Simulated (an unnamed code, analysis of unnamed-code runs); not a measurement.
**Li2O (Fm-3m): the host for defect calculations**

Aim: the runs on the perfect crystal Li2O (Fm-3m) that a defect calculation needs first.

Method: plane-wave PAW DFT, LDA; relaxation of the defect-free supercell from its symmetric sites, in the first sound run; inputs show where later runs differ, in the unnamed code.

### 1. The starting structure

The cell holds 108 atoms: 72 Li and 36 O. Cell: a = 9.533 Å, b = 9.533 Å, c = 12.711 Å, α = 60.0°, β = 60.0°, γ = 60.0°.

### 2. Defect free supercell relaxed from its symmetric sites

This cell, the one that will hold the defects, is built from the relaxed host. Its coarser k-points can move the atoms a little, so it is relaxed from the symmetric sites, as the reference for the test of stability.

Input file pristine.symmetric/input.yaml:

```yaml
crystal:
  lattice:
    - [0.0, 6.7408618159, 6.7408618159]
    - [6.7408618159, 0.0, 6.7408618159]
    - [8.9878157545, 8.9878157545, 0.0]
  atoms:
    - { symbol: Li, position: [0.25, 0.25, 0.1875] }
    - { symbol: Li, position: [0.0833333333, 0.0833333333, 0.0625] }
    - { symbol: O, position: [0.0, 0.0, 0.0] }
    - { symbol: Li, position: [0.25, 0.25, 0.4375] }
    - { symbol: Li, position: [0.0833333333, 0.0833333333, 0.3125] }
    - { symbol: O, position: [0.0, 0.0, 0.25] }
    - { symbol: Li, position: [0.25, 0.25, 0.6875] }
    - { symbol: Li, position: [0.0833333333, 0.0833333333, 0.5625] }
    - { symbol: O, position: [0.0, 0.0, 0.5] }
    - { symbol: Li, position: [0.25, 0.25, 0.9375] }
    - { symbol: Li, position: [0.0833333333, 0.0833333333, 0.8125] }
    - { symbol: O, position: [0.0, 0.0, 0.75] }
    - { symbol: Li, position: [0.25, 0.5833333333, 0.1875] }
    - { symbol: Li, position: [0.0833333333, 0.4166666667, 0.0625] }
    - { symbol: O, position: [0.0, 0.3333333333, 0.0] }
    - { symbol: Li, position: [0.25, 0.5833333333, 0.4375] }
    - { symbol: Li, position: [0.0833333333, 0.4166666667, 0.3125] }
    - { symbol: O, position: [0.0, 0.3333333333, 0.25] }
    - { symbol: Li, position: [0.25, 0.5833333333, 0.6875] }
    - { symbol: Li, position: [0.0833333333, 0.4166666667, 0.5625] }
    - { symbol: O, position: [0.0, 0.3333333333, 0.5] }
    - { symbol: Li, position: [0.25, 0.5833333333, 0.9375] }
    - { symbol: Li, position: [0.0833333333, 0.4166666667, 0.8125] }
    - { symbol: O, position: [0.0, 0.3333333333, 0.75] }
    - { symbol: Li, position: [0.25, 0.9166666667, 0.1875] }
    - { symbol: Li, position: [0.0833333333, 0.75, 0.0625] }
    - { symbol: O, position: [0.0, 0.6666666667, 0.0] }
    - { symbol: Li, position: [0.25, 0.9166666667, 0.4375] }
    - { symbol: Li, position: [0.0833333333, 0.75, 0.3125] }
    - { symbol: O, position: [0.0, 0.6666666667, 0.25] }
[... 72 atom lines left out ...]
    - { symbol: Li, position: [0.9166666667, 0.9166666667, 0.6875] }
    - { symbol: Li, position: [0.75, 0.75, 0.5625] }
    - { symbol: O, position: [0.6666666667, 0.6666666667, 0.5] }
    - { symbol: Li, position: [0.9166666667, 0.9166666667, 0.9375] }
    - { symbol: Li, position: [0.75, 0.75, 0.8125] }
    - { symbol: O, position: [0.6666666667, 0.6666666667, 0.75] }
basis:
  ecutwfc: 420
  xc_grid: 2
hamiltonian:
  xc: lda
kpoints:
  mp_grid: { grid: [1, 1, 1] }
scf:
  occupations: { method: fermi_dirac, width: 0.01 }
  max_iter: 80
output:
  forces: true
relax:
  f_tol: 0.01
  max_steps: 60
  escape_saddle: false
checkpoint:
  write: "../pristine.symmetric.run"
  compress: false
  write_wavefunctions: false
  write_every: 100000
```

Run with:

```sh
$ dft run input.yaml --threads 4 --pin off --max-ram 7536MiB --backend cpu --events-out ev --progress --plain --runs-dir out
```

Numbers of over 12 decimals in the logs are rounded to 6 here.

What it wrote:

```text
[... repeated set-up lines and file paths are left out, and long positions are rounded to six places ...]
Engine: dft, x86_64-unknown-linux-gnu
Pseudopotentials: kind: paw
Pseudopotential: Li, paw, valence charge 3, recommended cutoff 420 eV (normal), Li.paw
Pseudopotential: O, paw, valence charge 6, recommended cutoff 420 eV (normal), O.paw
Functional definition: SPW92
  exchange = slater_x
  correlation = pw_c
Crystal: 108 atoms, lattice volume = 816.799 Å³
Basis set: ecut = 420 eV, 15989 PW (Γ), exchange–correlation on 128×128×180 points (8 copies of the dense FFT grid, shifted against one another)
Bands: 324, of which v1, the nominal top of the filled ones, is band 216 counted from 1 (215 counted from 0)
Symmetry: 144 space group operations
Space group: Fm-3m (ITA 225), of the structure as read, at distance tolerance 9.3e-5 Å
k-points: 1
Non-local potential: Li, projectors of the file, l = 0: 3, l = 1: 2, l = 2: 1
Non-local potential: O, projectors of the file, l = 0: 2, l = 1: 2, l = 2: 1
PAW form: soft (Blöchl's): semilocal exchange-correlation on the pseudo side does not see the compensation charge
PAW frozen core: O, regenerated for the run's functional, and the local potential with it (the file was generated under x = pbe(κ = 0.804, μ = 0.219515), c = pbe(β = 0.066725))
PAW one-centre angular grid: Li, 110 points (default); XC on 64 Gauss nodes
PAW one-centre angular grid: O, 110 points (default); XC on 64 Gauss nodes
Initial density: superposition of atomic densities (neutral atoms: chi_scale 0, normalization atom), corrected by the library's trained network
Initial wavefunctions: pseudopotential atomic-orbital guess
Functional: x = slater, c = lda
SCF iter   1: F=—  HF=-34629.542003 eV  |F-HF|=—  |Δ(HF+E_count)|=         —  Δρ=1.61e-2  dr2=1.77e0  ethr=1.77e-3  ⟨swp⟩=6.0  Hψ=1398  notcnv=0  defer=41
preconditioner: auto → Resta (q_TF=auto, 2.454 Å⁻¹)  ε∞=3.0  [insulator: Δε(μ)=5.626 eV  Ē_g=15.429 eV  σ=0.010 eV  W_gap=1.00  n_scr=210 (ndim 8)  ℏωp=22.0 eV  f_vac=0.000  D(μ)=0.00/eV (n_scr^D=0)  ε∞_Penn≈3.0]
SCF iter   2: F=—  HF=-34628.809751 eV  |F-HF|=—  |Δ(HF+E_count)|=   7.32e-1  Δρ=5.68e-3  dr2=2.30e-1  ethr=4.10e-4  ⟨swp⟩=2.0  Hψ=432  notcnv=0  defer=97
SCF iter   3: F=—  HF=-34628.691643 eV  |F-HF|=—  |Δ(HF+E_count)|=   1.18e-1  Δρ=1.07e-3  dr2=5.55e-3  ethr=5.32e-5  ⟨swp⟩=3.0  Hψ=455  notcnv=0  defer=97
SCF iter   4: F=—  HF=-34628.690211 eV  |F-HF|=—  |Δ(HF+E_count)|=   1.43e-3  Δρ=1.53e-4  dr2=1.91e-4  ethr=1.28e-6  ⟨swp⟩=2.0  Hψ=256  notcnv=0  defer=97
SCF iter   5: F=—  HF=-34628.690395 eV  |F-HF|=—  |Δ(HF+E_count)|=   1.84e-4  Δρ=2.82e-5  dr2=3.75e-6  ethr=4.42e-8  ⟨swp⟩=2.0  Hψ=316  notcnv=0  defer=97
SCF iter   6: F=-34628.690395 eV  HF=-34628.690395 eV  |F-HF|=2.87e-7  |Δ(HF+E_count)|=   5.55e-8  Δρ=7.79e-6  dr2=3.68e-7  ethr=5.79e-10  ⟨swp⟩=4.0  Hψ=738  notcnv=0
SCF 1 converged in 6 iterations: F = -34628.690395 eV  dr2 = 3.68e-7
  greatest PAW one-centre occupation: 1.001 electrons in one spin orbital (limit 2), on the Li atom at site 105 (counted from 0), in its partial waves of l = 0
relax step   1: F+E_penalty+E_count = -34628.69039500 eV  Δ(F+E_penalty+E_count) = +0.000e0 eV  max|allowed force component| = 1.003e-2 eV/Å  Δτ_max = 0.0000 Å  (6 SCF iters, dr2 threshold 2.50e-6 eV, accepted)
Initial density: handed on by an earlier stage of this run
Initial wavefunctions: those handed on with the density
iter 1 solved again at ethr=5.26e-9 eV; its pass at ethr=3.10e-3 eV (dr2=2.27e-5 eV) is discarded
SCF iter   1: F=—  HF=-34628.690963 eV  |F-HF|=—  |Δ(HF+E_count)|=         —  Δρ=6.68e-5  dr2=2.44e-5  ethr=5.26e-9  ⟨swp⟩=2.0  Hψ=954  notcnv=0  defer=93
SCF iter   2: F=—  HF=-34628.690958 eV  |F-HF|=—  |Δ(HF+E_count)|=   5.41e-6  Δρ=3.60e-5  dr2=8.20e-6  ethr=5.26e-9  ⟨swp⟩=1.0  Hψ=227  notcnv=0  defer=93
iter 3 did not close the SCF: its close was put off for the readings that it lacked (scf_convergence_deferred on its scf_iter line)
SCF iter   3: F=-34628.690955 eV  HF=-34628.690955 eV  |F-HF|=7.85e-9  |Δ(HF+E_count)|=   2.78e-6  Δρ=3.16e-6  dr2=3.75e-8  ethr=1.90e-9  ⟨swp⟩=2.0  Hψ=443  notcnv=0  defer=93
iter 4 did not close the SCF: its close was put off for the readings that it lacked (scf_convergence_deferred on its scf_iter line)
SCF iter   4: F=-34628.690955 eV  HF=-34628.690955 eV  |F-HF|=9.46e-11  |Δ(HF+E_count)|=   8.38e-9  Δρ=6.61e-7  dr2=2.65e-9  ethr=8.68e-12  ⟨swp⟩=1.0  Hψ=227  notcnv=0  defer=93
iter 5 did not close the SCF: its close was put off for the readings that it lacked (scf_convergence_deferred on its scf_iter line)
SCF iter   5: F=-34628.690955 eV  HF=-34628.690955 eV  |F-HF|=7.28e-12  |Δ(HF+E_count)|=  2.91e-10  Δρ=8.54e-8  dr2=4.65e-11  ethr=1.00e-12  ⟨swp⟩=3.0  Hψ=388  notcnv=0  defer=93
SCF iter   6: F=-34628.690955 eV  HF=-34628.690955 eV  |F-HF|=4.37e-11  |Δ(HF+E_count)|=  2.18e-11  Δρ=1.67e-8  dr2=1.31e-12  ethr=1.00e-12  ⟨swp⟩=1.0  Hψ=555  notcnv=0
SCF 2 converged in 6 iterations: F = -34628.690955 eV  dr2 = 1.31e-12
relax step   2: F+E_penalty+E_count = -34628.69095487 eV  Δ(F+E_penalty+E_count) = -5.599e-4 eV  max|allowed force component| = 7.369e-3 eV/Å  Δτ_max = 0.0005 Å  (6 SCF iters, accepted)
SCF converged after 6 iterations
Free energy (F): -34628.690955 eV
Harris-Foulkes:  -34628.690955 eV  (|F-HF|=4.37e-11)
Internal energy: -34628.690955 eV  (E = F + TS)
E sigma→0 (E₀):  -34628.690955 eV
Fermi energy:    6.075931 eV
--- Per-component energies (eV) ---
  E_band       = -5981.361285
  E_kinetic    = 8035.192444
  E_local      = -19696.043085  (includes V_loc(G=0)·N_el)
  E_nonlocal   = -556.701591
  E_hartree    = 6437.605899
  E_xc         = -3466.804462
  E_vxc        = -4474.481053  (∫ρ·V_xc dr)
  E_paw        = -6644.232182  (= ΣΔE_a)
  E_vpaw       = -2164.631697  (= ΣTr[D̂ρ^β])
  E_aug_tail   = 0.092002  (compensation charges beyond the density's cutoff)
  E_ewald      = -18741.289153
  E_core_change = 3.489173  (= ΣΔE_core)
  E_smearing   = -0.000000  (= −TS)
  E_closure    = -0.000000  (closes the sum)
  Σ components = -34628.690955   (vs F -34628.690955, Δ=0.00e0)
--- Forces (eV/Å), atoms counted from 1 ---
  atom   1  Li     0.00736856     0.00736856    -0.00619412
  atom   2  Li    -0.00736856    -0.00736856     0.00619412
  atom   3  O     -0.00000000    -0.00000000     0.00000000
  atom   4  Li     0.00736856     0.00736856    -0.00619412
  atom   5  Li    -0.00736856    -0.00736856     0.00619412
  atom   6  O      0.00000000     0.00000000     0.00000000
  atom   7  Li     0.00736856     0.00736856    -0.00619412
  atom   8  Li    -0.00736856    -0.00736856     0.00619412
[...]
atom  17  Li    -0.00736856    -0.00736856     0.00619412
  atom  18  O      0.00000000    -0.00000000     0.00000000
  atom  19  Li     0.00736856     0.00736856    -0.00619412
  atom  20  Li    -0.00736856    -0.00736856     0.00619412
  atom  21  O      0.00000000    -0.00000000    -0.00000000
  atom  22  Li     0.00736856     0.00736856    -0.00619412
  atom  23  Li    -0.00736856    -0.00736856     0.00619412
  atom  24  O      0.00000000     0.00000000     0.00000000
  atom  25  Li     0.00736856     0.00736856    -0.00619412
  atom  26  Li    -0.00736856    -0.00736856     0.00619412
  atom  27  O     -0.00000000    -0.00000000    -0.00000000
  atom  28  Li     0.00736856     0.00736856    -0.00619412
  atom  29  Li    -0.00736856    -0.00736856     0.00619412
  atom  30  O      0.00000000     0.00000000     0.00000000
  atom  31  Li     0.00736856     0.00736856    -0.00619412
  atom  32  Li    -0.00736856    -0.00736856     0.00619412
  atom  33  O     -0.00000000     0.00000000    -0.00000000
  atom  34  Li     0.00736856     0.00736856    -0.00619412
  atom  35  Li    -0.00736856    -0.00736856     0.00619412
  atom  36  O     -0.00000000     0.00000000     0.00000000
  atom  37  Li     0.00736856     0.00736856    -0.00619412
  atom  38  Li    -0.00736856    -0.00736856     0.00619412
  atom  39  O      0.00000000     0.00000000     0.00000000
  atom  40  Li     0.00736856     0.00736856    -0.00619412
[...]
atom  97  Li     0.00736856     0.00736856    -0.00619412
  atom  98  Li    -0.00736856    -0.00736856     0.00619412
  atom  99  O     -0.00000000    -0.00000000     0.00000000
  atom 100  Li     0.00736856     0.00736856    -0.00619412
  atom 101  Li    -0.00736856    -0.00736856     0.00619412
  atom 102  O      0.00000000     0.00000000     0.00000000
  atom 103  Li     0.00736856     0.00736856    -0.00619412
  atom 104  Li    -0.00736856    -0.00736856     0.00619412
  atom 105  O      0.00000000    -0.00000000    -0.00000000
  atom 106  Li     0.00736856     0.00736856    -0.00619412
  atom 107  Li    -0.00736856    -0.00736856     0.00619412
  atom 108  O     -0.00000000     0.00000000    -0.00000000
  max |Σ_I F_I| component: 1.49e-16 eV/Å
--- Relaxed structure (2 steps of the walk, 2 accepted, 0 SCFs on fresh bases) ---
  F+E_penalty+E_count = -34628.69095487 eV   max|allowed force component| = 7.369e-3 eV/Å
  atoms:
    - { symbol: Li, position: [0.249979, 0.249979, 0.187552] }
    - { symbol: Li, position: [0.083354, 0.083354, 0.062448] }
    - { symbol: O, position: [0, 0, 0] }
    - { symbol: Li, position: [0.249979, 0.249979, 0.437552] }
    - { symbol: Li, position: [0.083354, 0.083354, 0.312448] }
    - { symbol: O, position: [0, 0, 0.25] }
    - { symbol: Li, position: [0.249979, 0.249979, 0.687552] }
    - { symbol: Li, position: [0.083354, 0.083354, 0.562448] }
    - { symbol: O, position: [0, 0, 0.5] }
    - { symbol: Li, position: [0.249979, 0.249979, 0.937552] }
    - { symbol: Li, position: [0.083354, 0.083354, 0.812448] }
    - { symbol: O, position: [0, 0, 0.750000] }
    - { symbol: Li, position: [0.249979, 0.583313, 0.187552] }
    - { symbol: Li, position: [0.083354, 0.416687, 0.062448] }
    - { symbol: O, position: [0.0, 0.333333, 0.0] }
    - { symbol: Li, position: [0.249979, 0.583313, 0.437552] }
    - { symbol: Li, position: [0.083354, 0.416687, 0.312448] }
    - { symbol: O, position: [0.0, 0.333333, 0.25] }
    - { symbol: Li, position: [0.249979, 0.583313, 0.687552] }
    - { symbol: Li, position: [0.083354, 0.416687, 0.562448] }
    - { symbol: O, position: [2.7755575615628914e-17, 0.333333, 0.5] }
    - { symbol: Li, position: [0.249979, 0.583313, 0.937552] }
    - { symbol: Li, position: [0.083354, 0.416687, 0.812448] }
    - { symbol: O, position: [8.326672684688674e-17, 0.333333, 0.75] }
    - { symbol: Li, position: [0.249979, 0.916646, 0.187552] }
    - { symbol: Li, position: [0.083354, 0.750021, 0.062448] }
    - { symbol: O, position: [0.0, 0.666667, 0.0] }
    - { symbol: Li, position: [0.249979, 0.916646, 0.437552] }
    - { symbol: Li, position: [0.083354, 0.750021, 0.312448] }
    - { symbol: O, position: [5.551115123125783e-17, 0.666667, 0.250000] }
    - { symbol: Li, position: [0.249979, 0.916646, 0.687552] }
    - { symbol: Li, position: [0.083354, 0.750021, 0.562448] }
    - { symbol: O, position: [0.0, 0.666667, 0.5] }
    - { symbol: Li, position: [0.249979, 0.916646, 0.937552] }
    - { symbol: Li, position: [0.083354, 0.750021, 0.812448] }
    - { symbol: O, position: [0.0, 0.666667, 0.75] }
    - { symbol: Li, position: [0.583313, 0.249979, 0.187552] }
    - { symbol: Li, position: [0.416687, 0.083354, 0.062448] }
    - { symbol: O, position: [0.333333, 0.0, 0.0] }
    - { symbol: Li, position: [0.583313, 0.249979, 0.437552] }
    - { symbol: Li, position: [0.416687, 0.083354, 0.312448] }
    - { symbol: O, position: [0.333333, 0.0, 0.25] }
    - { symbol: Li, position: [0.583313, 0.249979, 0.687552] }
    - { symbol: Li, position: [0.416687, 0.083354, 0.562448] }
    - { symbol: O, position: [0.333333, 2.7755575615628914e-17, 0.5] }
    - { symbol: Li, position: [0.583313, 0.249979, 0.937552] }
    - { symbol: Li, position: [0.416687, 0.083354, 0.812448] }
    - { symbol: O, position: [0.333333, 8.326672684688674e-17, 0.75] }
    - { symbol: Li, position: [0.583313, 0.583313, 0.187552] }
    - { symbol: Li, position: [0.416687, 0.416687, 0.062448] }
    - { symbol: O, position: [0.333333, 0.333333, 0.0] }
    - { symbol: Li, position: [0.583313, 0.583313, 0.437552] }
    - { symbol: Li, position: [0.416687, 0.416687, 0.312448] }
    - { symbol: O, position: [0.333333, 0.333333, 0.250000] }
    - { symbol: Li, position: [0.583313, 0.583313, 0.687552] }
    - { symbol: Li, position: [0.416687, 0.416687, 0.562448] }
    - { symbol: O, position: [0.333333, 0.333333, 0.5] }
    - { symbol: Li, position: [0.583313, 0.583313, 0.937552] }
    - { symbol: Li, position: [0.416687, 0.416687, 0.812448] }
    - { symbol: O, position: [0.333333, 0.333333, 0.75] }
[...]
- { symbol: O, position: [0.333333, 0.666667, 0.0] }
[...]
- { symbol: O, position: [0.333333, 0.666667, 0.250000] }
[...]
- { symbol: O, position: [0.333333, 0.666667, 0.500000] }
[...]
- { symbol: O, position: [0.333333, 0.666667, 0.750000] }
[...]
- { symbol: O, position: [0.666667, 0.0, 0.0] }
[...]
- { symbol: O, position: [0.666667, 5.551115123125783e-17, 0.250000] }
[...]
- { symbol: O, position: [0.666667, 0.0, 0.5] }
[...]
- { symbol: O, position: [0.666667, 0.0, 0.75] }
[...]
- { symbol: O, position: [0.666667, 0.333333, 0.0] }
[...]
- { symbol: O, position: [0.666667, 0.333333, 0.250000] }
    - { symbol: Li, position: [0.916646, 0.583313, 0.687552] }
    - { symbol: Li, position: [0.750021, 0.416687, 0.562448] }
    - { symbol: O, position: [0.666667, 0.333333, 0.500000] }
    - { symbol: Li, position: [0.916646, 0.583313, 0.937552] }
    - { symbol: Li, position: [0.750021, 0.416687, 0.812448] }
    - { symbol: O, position: [0.666667, 0.333333, 0.750000] }
    - { symbol: Li, position: [0.916646, 0.916646, 0.187552] }
    - { symbol: Li, position: [0.750021, 0.750021, 0.062448] }
    - { symbol: O, position: [0.666667, 0.666667, 0.0] }
    - { symbol: Li, position: [0.916646, 0.916646, 0.437552] }
    - { symbol: Li, position: [0.750021, 0.750021, 0.312448] }
    - { symbol: O, position: [0.666667, 0.666667, 0.25] }
    - { symbol: Li, position: [0.916646, 0.916646, 0.687552] }
    - { symbol: Li, position: [0.750021, 0.750021, 0.562448] }
    - { symbol: O, position: [0.666667, 0.666667, 0.500000] }
    - { symbol: Li, position: [0.916646, 0.916646, 0.937552] }
    - { symbol: Li, position: [0.750021, 0.750021, 0.812448] }
    - { symbol: O, position: [0.666667, 0.666667, 0.750000] }
```

Elapsed: 3.9 s, on 4 threads of Intel Xeon 6975P-C (Granite Rapids), shared host; peak memory 1.1 GiB.

No atom moved by 0.005 Å in the relaxation.

(Continued in part 2 of 2.)

[Logs are printed without paths, hosts, clocks, repeated set-up lines and the standing remarks that a program may print on its own settings, such as how far it seeks lower states.]

[Hosts, paths, dates, database ids (printed as entryN), source tags and the programs' standing remarks are cut or masked in the printed files.]

[Runs of the host that timed out are not shown.]

[For some hosts the program warned that the k-mesh of the response run may be too coarse for force constants and the static dielectric constant; such warnings are not always shown.]
